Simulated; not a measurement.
# LuTlSeO (built on the sites of a database entry of LuTlSe2): phonons up a ladder of methods, part 2 of 3

Aim: how much do the phonons of LuTlSeO (built on the sites of a database entry of LuTlSe2) hang on the functional and the potentials, and what does each cost?

DFT PBEsol, scalar-relativistic, plane waves, PAW (the session's first sound run).

So far. Step 4 (Relaxing to small forces for the phonons): The largest force component left is 0.20 meV/Å and the pressure is 0.002 GPa, within the tolerances set. The cell now holds 21.84 Å³/atom.

The structure was built from a prototype and need not be the compound's stable phase.

## 5. Phonons at this level, cutoff 420 eV, level PBEsol, PAW

Phonons at the base level, against which the other rungs are read.

Contents of input.yaml:

```yaml
crystal:
  lattice:
    - [1.8224212091, 1.0521736882, 7.5942062005]
    - [-1.8224212091, 1.0521736882, 7.5942062005]
    - [0.0, -2.1043524388, 7.5942054991]
  atoms:
    - { symbol: Lu, position: [0.0158680898, 0.0158680898, 0.0158680898] }
    - { symbol: Tl, position: [0.5094195202, 0.5094195202, 0.5094195202] }
    - { symbol: O, position: [0.7102158441, 0.7102158441, 0.7102158441] }
    - { symbol: Se, position: [0.2644965459, 0.2644965459, 0.2644965459] }
kpoints:
  mp_grid: { grid: [9, 9, 9] }
hamiltonian:
  xc: pbesol
scf:
  occupations: { method: fixed }
output:
  eigenvalues: true
phonons:
  method: dfpt
  dielectric: true
  rigid_motions: translations
```

Run with:

```
$ dft run input.yaml --threads 8 --pin off --max-ram 14336MiB --backend cpu --events-out ev --progress --plain --runs-dir out
```

Numbers of over 12 decimals in the logs are rounded to 6 here.

Log:

```text
[...]
Crystal: 4 atoms, lattice volume = 87.372 Å³
Basis set: ecut = 420 eV, 1675 PW (Γ), exchange–correlation on 108×108×108 points (8 copies of the dense FFT grid, shifted against one another)
Bands: 36, of which v1, the nominal top of the filled ones, is band 30 counted from 1 (29 counted from 0)
Symmetry: 6 space group operations
k-points: 205 of 729 (irreducible under 2 space group operations, time reversal used)
[...]
SCF iter   1: F=—  HF=-31896.908277 eV  |F-HF|=—  |Δ(HF+E_count)|=         —  Δρ=8.46e-3  dr2=7.50e-2  ethr=1.77e-3  ⟨swp⟩=5.1  Hψ=28531  notcnv=0  defer=614
[...]
SCF iter  13: F=-31896.889931 eV  HF=-31896.889931 eV  |F-HF|=1.09e-11  |Δ(HF+E_count)|=  6.18e-11  Δρ=1.64e-7  dr2=2.22e-11  ethr=1.00e-12  ⟨swp⟩=7.0  Hψ=52440  notcnv=0
SCF 1 converged in 13 iterations: F = -31896.889931 eV  dr2 = 2.22e-11
[...]
NSCF: frozen V_eff on 113 k-points
DFPT response loops at Γ: preconditioner auto → Resta (q_TF=auto, 2.563 Å⁻¹)  ε∞=10.4 (no band partly filled); β = 1.00, the filter's whole step (`scf.mixing.beta` (0.50) is not read by the response loops at its default; to damp them type it under 1.00, their step now; it binds the ground state too); Broyden in place of MSR1
── the response to a field inside a basis, on 12×12×12 k-points: an SCF that follows is theirs, and a resumed run solves both again ──
Bands: 31, of which v1, the nominal top of the filled ones, is band 30 counted from 1 (29 counted from 0)
k-points: 182 of 1728 (time reversal used)
[...]
Eigensolver: Dense (182 Hₖ)
SCF iter   1: F=—  HF=-31896.862045 eV  |F-HF|=—  |Δ(HF+E_count)|=         —  Δρ=2.41e-4  dr2=1.26e-5  ethr=1.00e-1
[...]
SCF iter   5: F=-31896.862049 eV  HF=-31896.862049 eV  |F-HF|=6.40e-9  |Δ(HF+E_count)|=   8.85e-8  Δρ=6.55e-6  dr2=3.81e-8  ethr=2.52e-10
SCF 1 converged in 5 iterations: F = -31896.862049 eV  dr2 = 3.81e-8
[...]
WARN: field response: ε∞ stands inside a basis, on 12×12×12 points; the force constants stand on the 9×9×9 k-mesh, whose period is 12.34 times the interband length at k = (0.4444, 0.4444, 0.4444), direct gap 1.638 eV, under 14: take them and everything formed from them as unconverged, and compare with a denser kpoints.mp_grid
SCF converged after 13 iterations
Free energy (F): -31896.889931 eV
[...]
Internal energy: -31896.889931 eV  (E = F + TS)
E sigma→0 (E₀):  -31896.889931 eV
Fermi energy:    10.519510 eV
[...]
--- Band table (eV; the first three rows and the last of 205) ---
  k-point 0: bands = [... 26 lower, 7.3287, 7.9402, 10.5060, 10.5060, 14.0443, 14.1390, 14.6948, 14.6948, ... 2 higher]
  k-point 1: bands = [... 26 lower, 7.3247, 8.2933, 9.7770, 10.2947, 13.7525, 14.0479, 14.8832, 15.0800, ... 2 higher]
  k-point 2: bands = [... 26 lower, 7.1735, 8.4622, 9.0649, 9.8511, 12.8528, 13.9405, 14.8123, 15.1847, ... 2 higher]
  k-point 204: bands = [... 26 lower, 6.7935, 9.4615, 9.6104, 10.3043, 12.6687, 14.0412, 14.8266, 14.9645, ... 2 higher]
--- Phonons (Γ-DFPT): 8 representative perturbations + reference, on 205 of 729 k-points (Σ response iterations 34) ---
  k mesh reduced under 2 symmetry operations, with k and −k counted as one. Each operation leaves every solved perturbation unchanged. A smaller set is not considered because the run solves the response to a homogeneous field
  ASR residual: 1.975e-4 → 0.000e0 eV/Å²; symmetrization residual: 4.130e-4 eV/Å²
  ASR residual per site (eV/Å²): 1.06e-4 4.10e-5 1.98e-4 2.90e-5
  Γ frequencies (cm⁻¹): 0.00 0.00 0.00 49.05 49.05 96.85 115.13 115.13 180.32 318.01 357.78 357.78
  ε∞ (high-frequency dielectric tensor):
        8.799273     0.000000     0.000000
        0.000000     8.799273     0.000000
        0.000000     0.000000     6.673771
  ε⁰ (static dielectric tensor: ions relaxed, cell fixed):
       19.800653     0.000000     0.000000
        0.000000    19.800653     0.000001
        0.000000     0.000001    13.671756
  ε⁰ − ε∞ (ionic part):
       11.001381     0.000000     0.000000
        0.000000    11.001381     0.000001
        0.000000     0.000001     6.997985
  softest optical mode at Γ: 49.05 cm⁻¹; the repairs (sum rule, projections) moved no ω² at Γ by more than (9.36 cm⁻¹)²
  Born effective charges Z* (e; rows j = field, columns β = displacement):
    site 0:
         4.42954    0.00000    0.00000
         0.00000    4.42954    0.00000
         0.00000    0.00000    3.56684
    site 1:
         1.70652    0.00000   -0.00000
         0.00000    1.70652    0.00000
         0.00000    0.00000    1.55183
    site 2:
        -3.34836   -0.00000   -0.00000
         0.00000   -3.34836   -0.00000
        -0.00000   -0.00000   -2.86552
    site 3:
        -2.78770    0.00000   -0.00000
         0.00000   -2.78770   -0.00000
         0.00000   -0.00000   -2.25316
  Z* charge neutrality: 4.902e-3 e pre-enforcement
  solved inside a basis spanned on kpoints, on 12×12×12 k-points, its susceptibility summed on 14×14×14: ε∞ is read to err by 4.2e-2, Z* by 3.0e-2 e (field_mesh: kpoints solves on kpoints); Z* is corrected for what the basis lacks
  optical modes at Γ without the LO–TO term, one row a degenerate level:
      ω (cm⁻¹)  modes    IR ((D/Å)²/amu)
         49.05      2             0.1538
         96.85      1             0.3092
        115.13      2             7.4676
        180.32      1             5.0673
        318.01      1             9.8967
        357.78      2            35.0854
  optical modes at Γ + LO–TO along q̂ = [1.0000, 0.0000, 0.0000]:
      ω (cm⁻¹)  modes    IR ((D/Å)²/amu)
         49.05      1             0.0769
         49.97      1             0.0139
         96.85      1             0.3092
        115.13      1             3.7338
        142.99      1             1.7564
        180.32      1             5.0673
        318.01      1             9.8967
        357.78      1            17.5427
        424.23      1            19.5831
  optical modes at Γ + LO–TO along q̂ = [0.0000, 1.0000, 0.0000]:
      ω (cm⁻¹)  modes    IR ((D/Å)²/amu)
         49.05      1             0.0769
         49.97      1             0.0139
         96.85      1             0.3092
        115.13      1             3.7338
        142.99      1             1.7564
        180.32      1             5.0673
        318.01      1             9.8967
        357.78      1            17.5427
        424.23      1            19.5831
  optical modes at Γ + LO–TO along q̂ = [0.0000, 0.0000, 1.0000]:
      ω (cm⁻¹)  modes    IR ((D/Å)²/amu)
         49.05      2             0.1538
         99.45      1             0.0624
        115.13      2             7.4676
        209.96      1             1.8163
        357.78      1            17.5427
        357.78      1            17.5427
        380.68      1            13.3945
```

The job ended after 9.7 min (8 threads of Arm Neoverse N1, shared host; peak memory 3.1 GiB; 74 min of CPU time).

Numbers from this step:

```
sum-rule residual before enforcement                    : 1.98e-4 eV/Å²
miss of the charge sum rule                             : 0.004902 e
estimated error of the dielectric tensor                : 0.04213
estimated error of the Born charges                     : 0.03010 e
point group                                             : 3m
highest optical mode at the zone centre (no LO-TO term) : 357.8 cm⁻¹
lowest optical zone-centre mode                         : 49.05 cm⁻¹
mean high-frequency dielectric constant                 : 8.091
largest Born charge (third of the trace)                : 4.142 e
mean static dielectric constant                         : 17.76
top of the zone-centre spectrum with the field          : 424.2 cm⁻¹
```

Without the LO-TO term. Patterns of degenerate modes are one choice out of their space. Modes at Γ, with each element's share of the kinetic energy:

```csv
mode,frequency (cm⁻¹),symmetry,Lu %,Tl %,O %,Se %
1,0.0,acoustic,37,43,3,17
2,0.0,acoustic,37,43,3,17
3,0.0,acoustic,37,43,3,17
4,49.0,E,42,53,3,2
5,49.0,E,42,53,3,2
6,96.8,A1,39,54,5,2
7,115.1,E,15,4,0,81
8,115.1,E,15,4,0,81
9,180.3,A1,20,3,2,75
10,318.0,A1,4,1,89,7
11,357.8,E,6,0,93,0
12,357.8,E,6,0,93,0
```

Displacements in mode 5 (49.0 cm⁻¹), the largest set to 1:
```
Lu1  0.32 -0.96  0.00
Tl2 -0.33  1.00  0.00
O3   0.29 -0.87  0.00
Se4  0.09 -0.27  0.00
```

Displacements in mode 11 (357.8 cm⁻¹), the largest set to 1:
```
Lu1 -0.08  0.00  0.00
Tl2  0.00  0.00  0.00
O3   1.00  0.00  0.00
Se4 -0.03  0.00  0.00
```

Optical modes at the zone centre, without and with the macroscopic field of the longitudinal modes; each column is sorted by frequency, so a row need not hold one and the same mode. Modes with and without the field, by row:

```csv
rank among optical modes,no field (cm⁻¹),"q along (1, 0, 0) (cm⁻¹)","q along (0, 0, 1) (cm⁻¹)"
1,49,49,49
2,49,50,49
3,96.8,96.8,99.5
4,115.1,115.1,115.1
5,115.1,143,115.1
6,180.3,180.3,210
7,318,318,357.8
8,357.8,357.8,357.8
9,357.8,424.2,380.7
```

High-frequency dielectric tensor:

```
8.80 0.00 0.00
0.00 8.80 0.00
0.00 0.00 6.67
```

Born charge (rows field, columns displacement) (e), principal values of the symmetric part by kind of site:

```csv
atom,atoms with these values,low,middle,high,mean
Lu1,1,3.57,4.43,4.43,4.14
Tl2,1,1.55,1.71,1.71,1.65
O3,1,-3.35,-3.35,-2.87,-3.19
Se4,1,-2.79,-2.79,-2.25,-2.61
```

In full for Tl2:

```
1.71 0.00 0.00
0.00 1.71 0.00
0.00 0.00 1.55
```

Transverse modes. Infrared lines, with heights relative to the strongest:

```csv
position (cm⁻¹),label,relative intensity
49,E,0.4
97,A1,0.9
115,E,21
180,A1,14
318,A1,28
358,E,100
```

Acoustic zeros apart, the lowest mode solved is real, 49.0 cm⁻¹.

The log warns of the k mesh: “the force constants stand on the 9×9×9 k-mesh, whose period is 12.34 times the interband length at k = (0.4444, 0.4444, 0.4444), direct gap 1.638 eV, under 14: take them and everything formed from them as unconverged”.

## 6. Relaxation at the next level, cutoff 420 eV, level LDA, PAW

LDA is the simplest rung. It overbinds, so a smaller cell is to be expected. The cell is relaxed at this level first, starting from the base cell; the level goes from PBEsol, PAW to LDA, PAW.

This step: DFT LDA, scalar-relativistic, plane waves, PAW.

Changes to input.yaml since step 5:

```diff
@@ -13,3 +13,3 @@
 hamiltonian:
-  xc: pbesol
+  xc: lda
 scf:
@@ -17,6 +17,9 @@
 output:
+  forces: true
+  stress: true
   eigenvalues: true
-phonons:
-  method: dfpt
-  dielectric: true
-  rigid_motions: translations
+relax:
+  adjacent_minimum: "off"
+  f_tol: 0.001
+  max_steps: 60
+  cell: { stress_tol: 0.01 }
```

Log:

```text
[...]
Crystal: 4 atoms, lattice volume = 87.372 Å³
Basis set: ecut = 420 eV, 1675 PW (Γ), FFT grids on a1−a3, a2−a3, a3
Bands: 36, of which v1, the nominal top of the filled ones, is band 30 counted from 1 (29 counted from 0)
Symmetry: 6 space group operations
[...]
k-points: 85 of 729 (time reversal used)
[...]
--- Relaxed structure (10 steps of the walk, 10 accepted, 2 SCFs on fresh bases) ---
[...]
cell:  # Å, volume = 82.8945 Å³
    - [1.804097, 1.041594, 7.352170]
    - [-1.804097, 1.041594, 7.352170]
    - [0, -2.083193, 7.352169]
  atoms:
    - { symbol: Lu, position: [0.017162, 0.017162, 0.017162] }
    - { symbol: Tl, position: [0.506694, 0.506694, 0.506694] }
    - { symbol: O, position: [0.712122, 0.712122, 0.712122] }
    - { symbol: Se, position: [0.264022, 0.264022, 0.264022] }
[key lines of the parts left out:]
SCF converged after 9 iterations
Free energy (F): -31582.845061 eV
Fermi energy:    11.141946 eV
P = ⅓ Tr σ = 0.0008 GPa (0.008 kbar)
```

Wall time 99 s (8 threads); peak memory 0.68 GiB.

The steps of the relaxation:

```csv
step,energy less that of the first step (eV),largest force component (eV/Å),pressure (GPa),volume (Å³)
1,0.0000,0.1874,-2.66,87.37
2,-0.0229,0.3218,1.51,82.72
3,-0.0334,0.0522,0.05,83.05
4,-0.0336,0.0314,-0.17,83.49
5,-0.0341,0.0502,-0.13,83.20
6,-0.0345,0.0084,-0.01,83.14
7,-0.0345,0.0018,0.00,83.16
8,-0.0344,0.0001,0.00,83.16
9*,-0.0293,0.0003,-0.09,83.16
10,-0.0299,0.0013,0.00,82.89
11,-0.0299,0.0007,0.00,82.89
12*,-0.0295,0.0008,0.00,82.89
```

Relaxation steps marked * repeat the geometry before them on a plane-wave basis chosen anew for their cell, so energy and pressure can jump there.

The run keeps the 6 symmetry operations that it works with, so distortions that break them were not tested.

```csv
"conventional cell, symmetrised",before,after,change
a (Å),3.645,3.608,-1.0 %
b (Å),3.645,3.608,-1.0 %
c (Å),22.783,22.057,-3.2 %
volume (Å³/atom),21.84,20.72,-5.1 %
```

The atoms that moved most (Å, as changes of fractional coordinates times the final cell):

```csv
atom,dx,dy,dz,length
Tl2,0.000,0.000,-0.060,0.060
O3,0.000,0.000,0.042,0.042
Lu1,0.000,0.000,0.029,0.029
Se4,0.000,0.000,-0.010,0.010
```

Numbers from this step:

| Property | Result |
| --- | --- |
| pressure | 8.33e-4 GPa |
| gap on the k-mesh | 0.4352 eV |
| volume per atom | 20.72 Å³ |
| direct gap on mesh | 1.700 eV |

The volume is 20.72 Å³/atom, -5.1 % against the base level.

The cell shrank by 5.1 % in volume. First to last step the energy falls by 0.029 eV, across changes of basis; the largest move, 0.06 Å, is that of Tl2.

## 7. Phonons at this level, cutoff 420 eV, level LDA, PAW

Phonons at this level's own cell.

Contents of input.yaml:

```yaml
crystal:
  lattice:
    - [1.8040965031, 1.041593968, 7.3521695024]
    - [-1.8040965031, 1.041593968, 7.3521695024]
    - [0.0, -2.0831928371, 7.3521688081]
  atoms:
    - { symbol: Lu, position: [0.017161877, 0.017161877, 0.017161877] }
    - { symbol: Tl, position: [0.5066939689, 0.5066939689, 0.5066939689] }
    - { symbol: O, position: [0.7121218738, 0.7121218738, 0.7121218738] }
    - { symbol: Se, position: [0.2640222803, 0.2640222803, 0.2640222803] }
kpoints:
  mp_grid: { grid: [9, 9, 9] }
hamiltonian:
  xc: lda
scf:
  occupations: { method: fixed }
output:
  eigenvalues: true
phonons:
  method: dfpt
  dielectric: true
  rigid_motions: translations
```

Log:

```text
[...]
Crystal: 4 atoms, lattice volume = 82.894 Å³
Basis set: ecut = 420 eV, 1609 PW (Γ), exchange–correlation on 108×108×108 points (8 copies of the dense FFT grid, shifted against one another)
Bands: 36, of which v1, the nominal top of the filled ones, is band 30 counted from 1 (29 counted from 0)
Symmetry: 6 space group operations
k-points: 205 of 729 (irreducible under 2 space group operations, time reversal used)
[...]
optical modes at Γ + LO–TO along q̂ = [1.0000, 0.0000, 0.0000]:
      ω (cm⁻¹)  modes    IR ((D/Å)²/amu)
[...]
optical modes at Γ + LO–TO along q̂ = [0.0000, 1.0000, 0.0000]:
      ω (cm⁻¹)  modes    IR ((D/Å)²/amu)
[...]
optical modes at Γ + LO–TO along q̂ = [0.0000, 0.0000, 1.0000]:
      ω (cm⁻¹)  modes    IR ((D/Å)²/amu)
[...]
215.18      1             2.1061
        375.75      1            18.3822
        375.75      1            18.3822
        387.70      1            15.8576
[key lines of the parts left out:]
SCF converged after 11 iterations
Free energy (F): -31582.845063 eV
Fermi energy:    11.141948 eV
```

It took 9.4 min on 8 threads; peak memory 2.9 GiB; 72 min of CPU time.

Without the LO-TO term. Patterns of degenerate modes are one choice out of their space. The modes at Γ (shares of kinetic energy by element, %):

```csv
mode,frequency (cm⁻¹),symmetry,Lu %,Tl %,O %,Se %
1,0.0,acoustic,37,43,3,17
2,0.0,acoustic,37,43,3,17
3,0.0,acoustic,37,43,3,17
4,50.1,E,42,53,3,2
5,50.1,E,42,53,3,2
6,100.1,A1,37,54,6,3
7,119.3,E,15,4,0,81
8,119.3,E,15,4,0,81
9,180.7,A1,23,2,3,72
10,318.4,A1,3,1,87,9
11,375.8,E,6,0,93,0
12,375.8,E,6,0,93,0
```

The highest optical mode at the zone centre (no LO-TO term) is 375.8 cm⁻¹, +18.0 cm⁻¹ against the base run, at a volume -5.1 % from the base. Acoustic zeros apart, the lowest mode solved is real, 50.1 cm⁻¹.

The log warns of the k mesh: “the force constants stand on the 9×9×9 k-mesh, whose period is 12.24 times the interband length at k = (0.4444, 0.4444, 0.4444), direct gap 1.700 eV, under 14: take them and everything formed from them as unconverged”.

## 8. Relaxation at the next level, cutoff 420 eV, level PBE, PAW

PBE is the common GGA; it tends to give cells a little large. The cell is relaxed at this level first, starting from the base cell; the level goes from PBEsol, PAW to PBE, PAW.

This step: DFT PBE, scalar-relativistic, plane waves, PAW.

Contents of input.yaml:

```yaml
crystal:
  lattice:
    - [1.8224212091, 1.0521736882, 7.5942062005]
    - [-1.8224212091, 1.0521736882, 7.5942062005]
    - [0.0, -2.1043524388, 7.5942054991]
  atoms:
    - { symbol: Lu, position: [0.0158680898, 0.0158680898, 0.0158680898] }
    - { symbol: Tl, position: [0.5094195202, 0.5094195202, 0.5094195202] }
    - { symbol: O, position: [0.7102158441, 0.7102158441, 0.7102158441] }
    - { symbol: Se, position: [0.2644965459, 0.2644965459, 0.2644965459] }
kpoints:
  mp_grid: { grid: [9, 9, 9] }
hamiltonian:
  xc: pbe
scf:
  occupations: { method: fixed }
output:
  forces: true
  stress: true
  eigenvalues: true
relax:
  adjacent_minimum: "off"
  f_tol: 0.001
  max_steps: 60
  cell: { stress_tol: 0.01 }
```

Log:

```text
[...]
Crystal: 4 atoms, lattice volume = 87.372 Å³
Basis set: ecut = 420 eV, 1675 PW (Γ), FFT grids on a1−a3, a2−a3, a3, exchange–correlation on 50×50×108 points (8 copies of the dense FFT grid, shifted against one another)
Bands: 36, of which v1, the nominal top of the filled ones, is band 30 counted from 1 (29 counted from 0)
Symmetry: 6 space group operations
[...]
--- Relaxed structure (16 steps of the walk, 15 accepted, 3 SCFs on fresh bases) ---
[...]
cell:  # Å, volume = 96.6663 Å³
    - [1.850078, 1.068141, 8.152754]
    - [-1.850078, 1.068141, 8.152754]
    - [0, -2.136288, 8.152753]
  atoms:
    - { symbol: Lu, position: [0.012840, 0.012840, 0.012840] }
    - { symbol: Tl, position: [0.515903, 0.515903, 0.515903] }
    - { symbol: O, position: [0.705249, 0.705249, 0.705249] }
    - { symbol: Se, position: [0.266008, 0.266008, 0.266008] }
[key lines of the parts left out:]
SCF converged after 10 iterations
Free energy (F): -32217.774891 eV
Fermi energy:    9.227736 eV
P = ⅓ Tr σ = 0.0017 GPa (0.017 kbar)
```

Wall time 3 min (8 threads); peak memory 0.73 GiB.

The steps of the relaxation:

```csv
step,energy less that of the first step (eV),largest force component (eV/Å),pressure (GPa),volume (Å³)
1,0.0000,0.2196,3.78,87.37
2,-0.0290,0.3884,-1.43,94.45
3,-0.0465,0.0538,-0.05,94.21
4,-0.0480,0.0706,0.09,93.63
5,-0.0484,0.0095,0.00,94.02
6,-0.0483,0.0057,0.00,94.15
7,-0.0482,0.0009,0.00,94.24
8,-0.0482,0.0002,0.00,94.29
9*,-0.0600,0.0014,0.17,94.29
10,-0.0598,0.0092,0.05,95.55
11,-0.0593,0.0034,0.02,96.09
12,-0.0593,0.0005,0.00,96.17
13,-0.0592,0.0006,0.00,96.21
14*,-0.0616,0.0006,0.02,96.21
15,-0.0613,0.0049,0.01,96.60
16,-0.0612,0.0012,0.00,96.66
17,-0.0612,0.0019,0.00,96.68
18,-0.0612,0.0001,0.00,96.67
19*,-0.0617,0.0001,0.00,96.67
```

Relaxation steps marked * repeat the geometry before them on a plane-wave basis chosen anew for their cell, so energy and pressure can jump there. Relaxation step 17 was tried and not accepted.

The run keeps the 6 symmetry operations that it works with, so distortions that break them were not tested.

```csv
"conventional cell, symmetrised",before,after,change
a (Å),3.645,3.700,+1.5 %
b (Å),3.645,3.700,+1.5 %
c (Å),22.783,24.458,+7.4 %
volume (Å³/atom),21.84,24.17,+10.6 %
```

The atoms that moved most (Å, as changes of fractional coordinates times the final cell):

```csv
atom,dx,dy,dz,length
Tl2,0.000,0.000,0.159,0.159
O3,0.000,0.000,-0.121,0.121
Lu1,0.000,0.000,-0.074,0.074
Se4,0.000,0.000,0.037,0.037
```

The relaxed structure:

```xyz
4
Lattice="1.8501 1.0681 8.1528 -1.8501 1.0681 8.1528 0.0000 -2.1363 8.1528" Properties=species:S:1:pos:R:3 pbc="T T T"
Lu    0.0000    0.0000    0.3140
Tl    0.0000    0.0000   12.6181
O     0.0000    0.0000   17.2492
Se    0.0000    0.0000    6.5061
```

The volume is 24.17 Å³/atom, +10.6 % against the base level.

The cell grew by 10.6 % in volume. First to last step the energy falls by 0.062 eV, across changes of basis; the largest move, 0.16 Å, is that of Tl2.

[end of part 2 of 3]

[Logs are printed without paths, hosts, clocks, repeated set-up lines and the standing remarks that a program may print on its own settings, such as how far it seeks lower states.]

[Hosts, paths, dates, database ids (printed as entryN), source tags and the programs' standing remarks are cut or masked in the printed files.]
